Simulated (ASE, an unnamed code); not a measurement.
# Convergence of a linear-scaling basis for h-BN/fluorographene heterobilayer (74 atoms), part 2 of 2

Aim: test how closely localised support functions follow the reference on h-BN/fluorographene heterobilayer (74 atoms), and at what cost. A setting counts as converged where the r.m.s. difference of forces stays under 1 % of the r.m.s. force.

unnamed code; Kohn-Sham DFT, PBE+D4, PAW (set soft_2), plane waves.

The cell: 13 B, 13 N, 24 C and 24 F. Beside vacuum, support functions can miss their usual error bounds without a warning.

So far. Step 3 (Support functions low): Forces differ from the reference by 2.8 meV/Å r.m.s., 0.71 % of their size, within a tolerance of 1 %; the energy by -5.9 meV/atom. It took 2.3 min and 15 cycles; the reference's time can't be set against it, since the two runs asked for unlike analyses. Step 4 (Support functions medium): Forces differ from the reference by 3.0 meV/Å r.m.s., 0.77 % of their size, within a tolerance of 1 %; the energy by -5.9 meV/atom.

### Step 5. Support functions medium, radius 2.97 Å

Level of this step: Kohn-Sham DFT, PBE+D4, PAW (set soft_2), localised support functions (medium) (unnamed code).

The radius confines each support function; a larger one gives more freedom and more work per atom.

input.yaml reads:

```yaml
crystal:
  lattice:
    - [9.0175, 0.0, 0.0]
    - [-4.50875, 7.80938, 0.0]
    - [0.0, 0.0, 22.34]
  atoms:
    [... the 74 atom lines of step 2 ...]
kpoints:
  mp_grid: { grid: [2, 2, 1] }
hamiltonian:
  xc: pbe
  dispersion: d4
scf:
  occupations: { method: fermi_dirac, width: 0.05 }
  eigensolver: { kind: { support_functions: { accuracy: medium, radius: 2.97 } } }
  mixing: { beta: 0.2 }
  max_iter: 150
output:
  forces: true
  eigenvalues: true
```

On the command line:

```console
> dft run input.yaml --threads 4 --pin off --max-ram 8192MiB --backend cpu --events-out ev --progress --plain --runs-dir out
```

Numbers of over 12 decimals in the logs are rounded to 6 here.

The log of the run:

```text
Warning: scf.eigensolver.kind.support_functions: disabling space-group detection — the functions' gradient is summed over unrotated k-points, so no spatial operation reduces the k-mesh or symmetrises the density; time reversal is kept, so that k and −k are solved as one point where they differ and the mesh holds both, and exact exchange and, on two spinor components, a DFT+U term hold to it where the run has them: [...]
Warning: basis.ecutwfc = 631 eV, auto-derived: no grid that the accuracy of the support functions lays serves the files at the lower one that their records recommend; a deck with other species or settings can derive another value
settings of this run that can trade accuracy for cost: scf.eigensolver.kind.support_functions [...]
Engine: dft, x86_64-unknown-linux-gnu
Pseudopotentials: kind: paw
Pseudopotential: B, paw, valence charge 3, recommended cutoff 420 eV (normal), B.paw
Pseudopotential: N, paw, valence charge 5, recommended cutoff 420 eV (normal), N.paw
Pseudopotential: C, paw, valence charge 4, recommended cutoff 420 eV (normal), C.paw
Pseudopotential: F, paw, valence charge 7, recommended cutoff 420 eV (normal), F.paw
[... 5 lines on functional and potentials left out ...]
Error: SCF: the radius of support functions is under 3.32 Å, the least for these sites at the functions' level (scf.eigensolver.kind.support_functions.accuracy). Use scf.eigensolver.kind: auto, or type scf.eigensolver.kind.support_functions.radius at least as long, [...]
```

The job ended after 3.6 s (4 threads of Intel Xeon 6975P-C (Granite Rapids), shared host; peak memory 0.51 GiB).

The program refuses radii under 3.32 Å for these atoms at this level.

### Step 6. Support functions medium, radius 3.39 Å

The radius confines each support function; a larger one gives more freedom and more work per atom. Besides, the program derives a nominal cutoff of 631 eV for this run, against the reference's 420.

input.yaml, the sections that differ from step 5:

```yaml
scf:
  occupations: { method: fermi_dirac, width: 0.05 }
  eigensolver: { kind: { support_functions: { accuracy: medium, radius: 3.39 } } }
  mixing: { beta: 0.2 }
  max_iter: 150
# crystal, kpoints, hamiltonian, output: as in step 5
```

The log of the run:

```text
[...]
Crystal: 74 atoms, lattice volume = 1573.207 Å³
Basis set: ecut = 631 eV, 56635 PW (Γ), exchange–correlation on 150×150×384 points (8 copies of the dense FFT grid, shifted against one another)
Bands: 221, of which v1, the nominal top of the filled ones, is band 184 counted from 1 (183 counted from 0)
Symmetry: 1 space group operations
k-points: 4
[...]
SCF iter   1: F=—  HF=-32457.513057 eV  |F-HF|=—  |Δ(HF+E_count)|=         —  Δρ=8.25e-2  dr2=6.98e1  ethr=1.00e-1
[...]
SCF iter  16: F=—  HF=-32454.853302 eV  |F-HF|=—  |Δ(HF+E_count)|=   5.38e-4  Δρ=1.76e-5  dr2=3.65e-6  ethr=4.02e-9  κ⁻¹=6.4e-6(r=7)
SCF iter  17: F=-32454.853302 eV  HF=-32454.853302 eV  |F-HF|=3.36e-7  |Δ(HF+E_count)|=   2.05e-7  Δρ=1.02e-5  dr2=1.05e-6  ethr=9.91e-10
SCF 1 converged in 17 iterations: F = -32454.861578 eV  dr2 = 1.05e-6
[...]
SCF converged after 17 iterations
[...]
Free energy (F): -32454.861578 eV
[...]
Internal energy: -32454.861578 eV  (E = F + TS)
E sigma→0 (E₀):  -32454.861578 eV
Entropy (-TS):   -0.000000 eV (-0.000 meV/atom)
Fermi energy:    -0.462684 eV
[...]
Σ components = -32454.861578   (vs F -32454.861578, Δ=0.00e0)
--- Forces (eV/Å), atoms counted from 1 ---
  atom   1  B     -0.84656067     0.39039710     0.06649230
  atom   2  N     -0.12920606    -0.98176085    -0.03431681
  atom   3  B     -0.07724737    -0.18288380     0.10611829
  atom   4  N     -0.62367393    -0.14889020     0.01921634
[...]
atom  74  F      0.05619207     0.03891171    -0.20171979
  max |Σ_I F_I| component: 3.20e-3 eV/Å
--- Band table (eV) ---
[...]
```

It took 2.9 min on 4 threads; peak memory 4.8 GiB.

Keys that differ from the reference: support_functions.accuracy = "medium", support_functions.radius = 3.39, scf.max_iter = 150 and scf.mixing.beta = 0.2.

Forces differ from the reference by 3.0 meV/Å r.m.s., 0.77 % of their size, within a tolerance of 1 %; the energy by -5.9 meV/atom. It took 2.9 min and 17 cycles; the reference's time can't be set against it, since the two runs asked for unlike analyses.

### Step 7. What each setting buys

Differences are against the plane-wave reference (Kohn-Sham DFT, PBE+D4, PAW (set soft_2), plane waves), whose r.m.s. force component is 0.391 eV/Å. Energies are set beside the reference only for runs with its functional, potentials and electron count. Times are for 4 threads of Intel Xeon 6975P-C (Granite Rapids), shared host. The reference's time includes the DOS and grids, which some other runs skip.

| run | Δ force, r.m.s. (meV/Å) | share of r.m.s. force (%) | Δ energy (meV/atom) | Δ gap (eV) | cycles | time | host memory (GiB) |
| --- | --- | --- | --- | --- | --- | --- | --- |
| reference | - | - | - | - | 9 | 31 s | 6.7 |
| support functions low | 2.76 | 0.706 | -5.91 | 0.0021 | 15 | 2.3 min | 4.5 |
| support functions medium | 3.01 | 0.769 | -5.91 | -7.0e-4 | 17 | 3 min | 4.8 |
| support functions medium, radius 3.39 Å | 3.03 | 0.774 | -5.91 | 0 | 17 | 2.9 min | 4.8 |

### Step 8. What the reference run shows

The comparisons rest on this run, so its electronic structure is set out here.

Length of the force by element:

| element | coordination | atoms | mean length of the force (eV/Å) | spread | least | most |
| --- | --- | --- | --- | --- | --- | --- |
| B | all | 13 | 0.680 | 0.269 | 0.225 | 1.11 |
| C | all | 24 | 0.695 | 0.278 | 0.193 | 1.20 |
| F | all | 24 | 0.383 | 0.244 | 0.141 | 1.20 |
| N | all | 13 | 0.749 | 0.317 | 0.304 | 1.38 |

Löwdin charges by element (they lack the spilled electrons, 0.036 e an atom on average):

| element | coordination | atoms | mean charge (e) | spread | least | most |
| --- | --- | --- | --- | --- | --- | --- |
| B | all | 13 | 0.415 | 0.0035 | 0.409 | 0.420 |
| C | all | 24 | 0.290 | 0.0033 | 0.283 | 0.300 |
| F | all | 24 | -0.214 | 0.0063 | -0.225 | -0.202 |
| N | all | 13 | -0.348 | 8.0e-4 | -0.349 | -0.347 |

By region:

| region | atoms | mean length of the force (eV/Å) |
| --- | --- | --- |
| layer 1 | 26 | 0.714 |
| layer 2 | 48 | 0.539 |

States in the cell by windows of 1 eV, zero at the Fermi level; the larger projections on atomic orbitals stand beside the total:

| from (eV) | to (eV) | total | layer 2 | F p | layer 1 | C p | N p | B p |
| --- | --- | --- | --- | --- | --- | --- | --- | --- |
| -10 | -9 | 31.2 | 27.7 | 15.8 | 3.3 | 10.6 | 2.2 | 0.4 |
| -9 | -8 | 26.0 | 17.3 | 8.9 | 8.5 | 7.9 | 5.5 | 1.5 |
| -8 | -7 | 24.8 | 17.3 | 11.9 | 7.3 | 5.0 | 4.8 | 1.2 |
| -7 | -6 | 37.9 | 35.0 | 31.3 | 2.6 | 2.4 | 1.8 | 0.4 |
| -6 | -5 | 38.6 | 22.4 | 20.3 | 15.8 | 1.5 | 10.2 | 4.3 |
| -5 | -4 | 22.9 | 14.4 | 10.7 | 8.4 | 3.2 | 5.4 | 2.9 |
| -4 | -3 | 24.0 | 12.8 | 7.9 | 11.0 | 4.7 | 7.6 | 3.0 |
| -3 | -2 | 12.8 | 3.2 | 1.5 | 9.5 | 1.7 | 6.9 | 2.6 |
| -2 | -1 | 7.9 | 0.0 | 0.0 | 7.9 | 0.0 | 6.6 | 1.3 |
| -1 | 0 | 2.9 | 0.0 | 0.0 | 2.9 | 0.0 | 2.7 | 0.2 |
| 0 | 1 | 0.5 | 0.5 | 0.1 | 0.0 | 0.3 | 0.0 | 0.0 |
| 1 | 2 | 3.0 | 2.9 | 0.7 | 0.0 | 1.9 | 0.0 | 0.0 |
| 2 | 3 | 4.2 | 3.9 | 0.7 | 0.0 | 2.7 | 0.0 | 0.0 |
| 3 | 4 | 9.3 | 8.7 | 1.6 | 0.0 | 6.2 | 0.0 | 0.0 |
| 4 | 5 | 14.7 | 5.8 | 1.1 | 7.5 | 4.2 | 0.8 | 6.6 |

Between -26 and -10 eV lie 91 more states.

The stored curve holds about 320 of the 368 electrons; the rest, give or take the few that broadening carries across the Fermi level, lie in deeper levels below its range.

The levels nearest the highest filled one (over half full), pooled over k-points and spins:

| level less the highest filled one (eV) | occupation |
| --- | --- |
| -0.0463 | 2 |
| -0.0438 | 2 |
| -0.0367 | 2 |
| -0.004 | 2 |
| 0 | 2 |
| 0 | 2 |
| 1.57 | 0 |
| 2.44 | 0 |
| 2.44 | 0 |
| 2.45 | 0 |
| 2.49 | 0 |
| 2.50 | 0 |

Planar average of the electrostatic potential energy along the normal, with the Fermi level as zero, after a running mean with a triangular window 4 Å wide at its base:

| height (Å) | potential energy (eV) |
| --- | --- |
| 0.0 | 5.30 |
| 0.6 | 5.30 |
| 1.3 | 5.31 |
| 1.9 | 5.31 |
| 2.5 | 5.31 |
| 3.1 | 5.32 |
| 3.9 | 5.32 |
| 4.5 | 5.31 |
| 5.1 | 5.26 |
| 5.7 | 4.77 |
| 6.4 | 1.64 |
| 7.0 | -2.26 |
| 7.6 | -5.86 |
| 8.2 | -6.64 |
| 8.9 | -2.98 |
| 9.5 | -0.18 |
| 10.1 | 0.85 |
| 10.7 | -1.50 |
| 11.5 | -6.51 |
| 12.1 | -9.86 |
| 12.7 | -11.71 |
| 13.3 | -10.42 |
| 14.0 | -6.30 |
| 14.6 | -2.17 |
| 15.2 | 1.42 |
| 15.8 | 3.56 |
| 16.5 | 5.02 |
| 17.1 | 5.25 |
| 17.7 | 5.27 |
| 18.3 | 5.27 |
| 19.1 | 5.28 |
| 19.7 | 5.28 |
| 20.3 | 5.29 |
| 20.9 | 5.29 |
| 21.6 | 5.29 |
| 22.2 | 5.30 |

Valence density in the ca plane at fractional y = 0.051, with atoms of B and N and C and F within 0.2 Å of it. It is the smooth field of the valence electrons, not physical close to the nuclei.

Ten steps, logarithmic in the rise over the least value, from '0' (0.00 × 1e0 e/Å³) to '9' (9.31 × 1e0 e/Å³), each cell a mean:
```
00000000000000012343210000111246657996200000
00000000000000013444210000011256667997300000
00000000000000013333310001222356655775200000
00000000000000013444310014664456533332000000
00000000000000013555310026997666521110000000
00000000000000024665310037997666421100000000
00000000000000024676420025785555421110000000
00000000000000024676420012443333311110000000
00000000000000013555310000111122211110000000
00000000000000012444210000010112111110000000
00000000000000012444210000111123322221000000
00000000000000023565310000111245544664100000
00000000000000024777420000111246657996200000
00000000000000024777420000011256667997200000
00000000000000013565310001222356655775200000
00000000000000012333210014664456533332000000
00000000000000001222100036997666421110000000
00000000000000011232100037997666421100000000
00000000000000012444210025775555421110000000
00000000000000013555310012343334321110000000
00000000000000013555310000111122211110000000
00000000000000012343210000011112111110000000
00000000000000012232210000111123322221000000
00000000000000012333210000111245544664100000
```
Columns run along c (16.0 Å, from fractional 0.07 to 0.79 of the cell), rows up along a (9.0 Å). Atoms in or near the plane, at fractional coordinates: B at (0.36, 0.87), N at (0.36, 0.44), C at (0.58, 0.94), F at (0.64, 0.94), C at (0.56, 0.78), F at (0.50, 0.77), C at (0.58, 0.44), F at (0.64, 0.44), C at (0.56, 0.27), F at (0.50, 0.27).

Electrostatic potential energy in the ca plane at fractional y = 0.051, with atoms of B and N and C and F within 0.2 Å of it. With pseudopotentials it is smooth inside the atoms' cores, unlike the true potential.

Ten even steps from '0' (-47 eV) to '9' (5 eV), each cell a mean:
```
99999999999999999999988899999999984003201699
99999999999999999999742589999999973002100599
99999999999999999998500279999999886226634899
99999999999999999998610379999866764578889999
99999999999999999999854789999410310168999999
99999999999999999999853699999300210058999999
99999999999999999999820599999733642478999999
99999999999999999999843699999998887788999999
99999999999999999999865789999999988889999999
99999999999999999999865789999999988889999999
99999999999999999999877899999999988888999999
99999999999999999999864799999999987557756999
99999999999999999999710389999999984003201699
99999999999999999999710389999999983002100599
99999999999999999999864799999999886225534899
99999999999999999999998999999866764578889999
99999999999999999999999999999400310168999999
99999999999999999999999999999300200058999999
99999999999999999999988899999733642378999999
99999999999999999999865799999998887788999999
99999999999999999999865789999999988889999999
99999999999999999999877899999999988889999999
99999999999999999999988999999999988888999999
99999999999999999999999999999999987557756999
```
Columns run along c (16.0 Å, from fractional 0.00 to 0.72 of the cell; values clipped at the 3rd and 97th percentile), rows up along a (9.0 Å). Atoms in or near the plane, at fractional coordinates: B at (0.36, 0.87), N at (0.36, 0.44), C at (0.58, 0.94), F at (0.64, 0.94), C at (0.56, 0.78), F at (0.50, 0.77), C at (0.58, 0.44), F at (0.64, 0.44), C at (0.56, 0.27), F at (0.50, 0.27).

Mean Löwdin charges: B +0.41, C +0.29, F -0.21, N -0.35 e (they miss 0.73 % of the electrons, so they add up to more than the cell's charge). Charges this small depend on the projection, at times even in sign. The largest share in the top eV of filled states is N p (89 % of the projected weight), and in the lowest eV of empty states C p (65 % of the projected weight). The potential stands 6.10 eV above the highest filled level over the upper face and 6.14 eV under the lower one, a reading of the ionisation potential at this level on the run's k-points, but a rough one: there is no dipole correction, and the values are taken inside the vacuum, not at the faces.

### Step 9. Local order

These statistics describe the geometry on which the runs were made.

Normalised to the volume that the atoms fill. Pair distribution functions g(r), in bins of 0.2 Å:

| r (Å) | total | C-C | C-F | C-B | C-N | F-F | F-B |
| --- | --- | --- | --- | --- | --- | --- | --- |
| 1.30 | 1.09 | 0.00 | 5.20 | 0.00 | 0.00 | 0.00 | 0.00 |
| 1.50 | 2.68 | 10.20 | 0.00 | 0.00 | 0.00 | 0.00 | 0.00 |
| 1.70 | 0.16 | 1.54 | 0.00 | 0.00 | 0.00 | 0.00 | 0.00 |
| 1.90 | 0.00 | 0.00 | 0.00 | 0.00 | 0.00 | 0.00 | 0.00 |
| 2.10 | 0.00 | 0.00 | 0.00 | 0.00 | 0.00 | 0.00 | 0.00 |
| 2.30 | 0.56 | 0.00 | 2.67 | 0.00 | 0.00 | 0.00 | 0.00 |
| 2.50 | 2.40 | 4.06 | 2.42 | 0.00 | 0.00 | 3.69 | 0.00 |
| 2.70 | 1.01 | 4.62 | 0.00 | 0.00 | 0.00 | 4.97 | 0.00 |
| 2.90 | 1.83 | 0.00 | 6.80 | 0.00 | 0.00 | 0.00 | 0.00 |
| 3.10 | 0.40 | 3.17 | 0.00 | 0.00 | 0.00 | 0.00 | 0.30 |
| 3.30 | 0.16 | 0.00 | 0.00 | 0.00 | 0.00 | 0.00 | 0.70 |
| 3.50 | 0.85 | 0.00 | 2.35 | 0.00 | 0.00 | 2.24 | 0.56 |
| 3.70 | 0.16 | 0.00 | 0.00 | 0.00 | 0.00 | 0.06 | 0.60 |
| 3.90 | 0.69 | 1.19 | 0.00 | 0.00 | 0.00 | 0.00 | 0.59 |
| 4.10 | 0.37 | 2.46 | 0.00 | 0.00 | 0.00 | 0.00 | 0.44 |
| 4.30 | 0.90 | 0.00 | 2.04 | 0.00 | 0.00 | 0.13 | 0.41 |
| 4.50 | 1.15 | 2.88 | 1.00 | 0.33 | 0.26 | 4.25 | 0.49 |
| 4.70 | 0.77 | 0.00 | 2.64 | 0.41 | 0.51 | 0.00 | 0.51 |
| 4.90 | 0.31 | 0.00 | 0.00 | 0.44 | 0.41 | 0.00 | 0.41 |
| 5.10 | 0.88 | 0.70 | 0.00 | 0.85 | 0.84 | 2.93 | 0.38 |
| 5.30 | 1.12 | 1.47 | 1.74 | 0.86 | 0.78 | 1.47 | 0.41 |
| 5.50 | 0.54 | 1.99 | 0.29 | 0.72 | 0.75 | 0.00 | 0.45 |
| 5.70 | 0.72 | 0.00 | 1.79 | 0.70 | 0.74 | 0.00 | 0.32 |
| 5.90 | 0.25 | 0.00 | 0.00 | 0.78 | 0.71 | 0.00 | 0.35 |
| 6.10 | 0.33 | 0.81 | 0.00 | 0.67 | 0.75 | 0.00 | 0.36 |
| 6.30 | 0.71 | 0.00 | 0.74 | 0.65 | 0.59 | 1.47 | 0.38 |
| 6.50 | 0.49 | 1.34 | 0.00 | 0.70 | 0.73 | 0.00 | 0.70 |
| 6.70 | 0.62 | 0.02 | 0.19 | 0.62 | 0.64 | 0.00 | 0.67 |

Bonds by pair of elements; cutoffs follow the first minimum of g(r), held within bounds set by covalent radii, and pairs that aren't listed don't count as bonded:

| pair A-B | cutoff (Å) | bonds | mean length (Å) | spread (Å) | shortest (Å) | B about A | A about B |
| --- | --- | --- | --- | --- | --- | --- | --- |
| C-C | 1.85 | 36 | 1.58 | 0.014 | 1.55 | 3 | 3 |
| C-F | 1.62 | 24 | 1.37 | 0.012 | 1.34 | 1 | 1 |
| B-N | 1.88 | 39 | 1.44 | 0.011 | 1.42 | 3 | 3 |

How many atoms have how many bonded neighbours:

| element | mean | 1 | 3 | 4 |
| --- | --- | --- | --- | --- |
| B | 3 | 0 | 13 | 0 |
| C | 4 | 0 | 0 | 24 |
| F | 1 | 24 | 0 | 0 |
| N | 3 | 0 | 13 | 0 |

With the cutoffs above, all B atoms have 3, all C atoms have 4, all F atoms have 1 and all N atoms have 3 bonded neighbours.

The surroundings of N26, which bears the longest force, nearest first, numbered as they follow in the input and with coordinates relative to it.

| atom | x | y | z | distance (Å) | bonds | Löwdin charge (e) | Fx | Fy | Fz (eV/Å) |
| --- | --- | --- | --- | --- | --- | --- | --- | --- | --- |
| N26 | 0.00 | 0.00 | 0.00 | 0.00 | 3 | -0.35 | -1.07 | 0.87 | 0.05 |
| B7 | 1.37 | -0.38 | 0.02 | 1.42 | 3 | 0.41 | 0.45 | -0.76 | -0.20 |
| B13 | -1.06 | -0.97 | -0.01 | 1.44 | 3 | 0.42 | -0.15 | -0.73 | 0.15 |
| B25 | -0.37 | 1.41 | 0.01 | 1.46 | 3 | 0.42 | 1.10 | 0.11 | -0.10 |
| N8 | 1.72 | -1.79 | 0.00 | 2.48 | 3 | -0.35 | 0.17 | -0.22 | 0.12 |
| N10 | 2.41 | 0.61 | 0.01 | 2.48 | 3 | -0.35 | 0.52 | 0.77 | 0.09 |
| N14 | -0.71 | -2.39 | 0.01 | 2.49 | 3 | -0.35 | -0.09 | 0.52 | -0.01 |
| N4 | 0.68 | 2.41 | 0.01 | 2.51 | 3 | -0.35 | -0.62 | -0.15 | 0.02 |
| N24 | -1.74 | 1.82 | 0.01 | 2.52 | 3 | -0.35 | -0.55 | 0.03 | 0.07 |
| N22 | -2.46 | -0.57 | 0.00 | 2.53 | 3 | -0.35 | 1.08 | -0.35 | 0.07 |

The column of bonds counts only the pairs C-C within 1.85 Å, C-F within 1.62 Å, B-N within 1.88 Å; other neighbours, such as metal atoms beside each other in a compound, aren't counted, and periodic images can show an atom twice.

### Step 10. Results

```json
{
 "free energy per atom": "-438.5733 eV/atom",
 "r.m.s. force component": "0.391 eV/Å",
 "gap (highest filled to lowest empty level)": "1.569 eV",
 "potential in mid-vacuum, over the Fermi level": "5.298 eV",
 "wall time of the 4 DFT runs": "8.7 min"
}
```

In words: Against plane waves at 420 eV, the forces differ by 3.0 meV/Å (0.77 %) with support functions medium. At 74 atoms the fastest of the runs at a preset level, support functions low, takes roughly 4.4 times the time of plane waves (whose run also made extra analyses, so the like-for-like ratio is larger), in 15 SCF cycles against 9. Differences between support functions and plane waves include what basis error the plane-wave run still has.

The highest filled and lowest empty levels differ by 1.57 eV on the run's k-points; the mesh holds the band edges only if they fold onto it, so the gap at this level can be narrower or closed, while semilocal functionals tend to narrow gaps against experiment. The potential stands 6.10 eV above the highest filled level over the upper face and 6.14 eV under the lower one, a reading of the ionisation potential at this level on the run's k-points, but a rough one: there is no dipole correction, and the values are taken inside the vacuum, not at the faces. With the cutoffs above, all B atoms have 3, all C atoms have 4, all F atoms have 1 and all N atoms have 3 bonded neighbours.

**Limits.** The geometry was built by rule, was displaced at random and isn't relaxed at this level: its force components are 0.39 eV/Å r.m.s.

[Logs are printed without paths, hosts, clocks, repeated set-up lines and the standing remarks that a program may print on its own settings, such as how far it seeks lower states.]

[Hosts, paths, dates, database ids (printed as entryN), source tags and the programs' standing remarks are cut or masked in the printed files.]
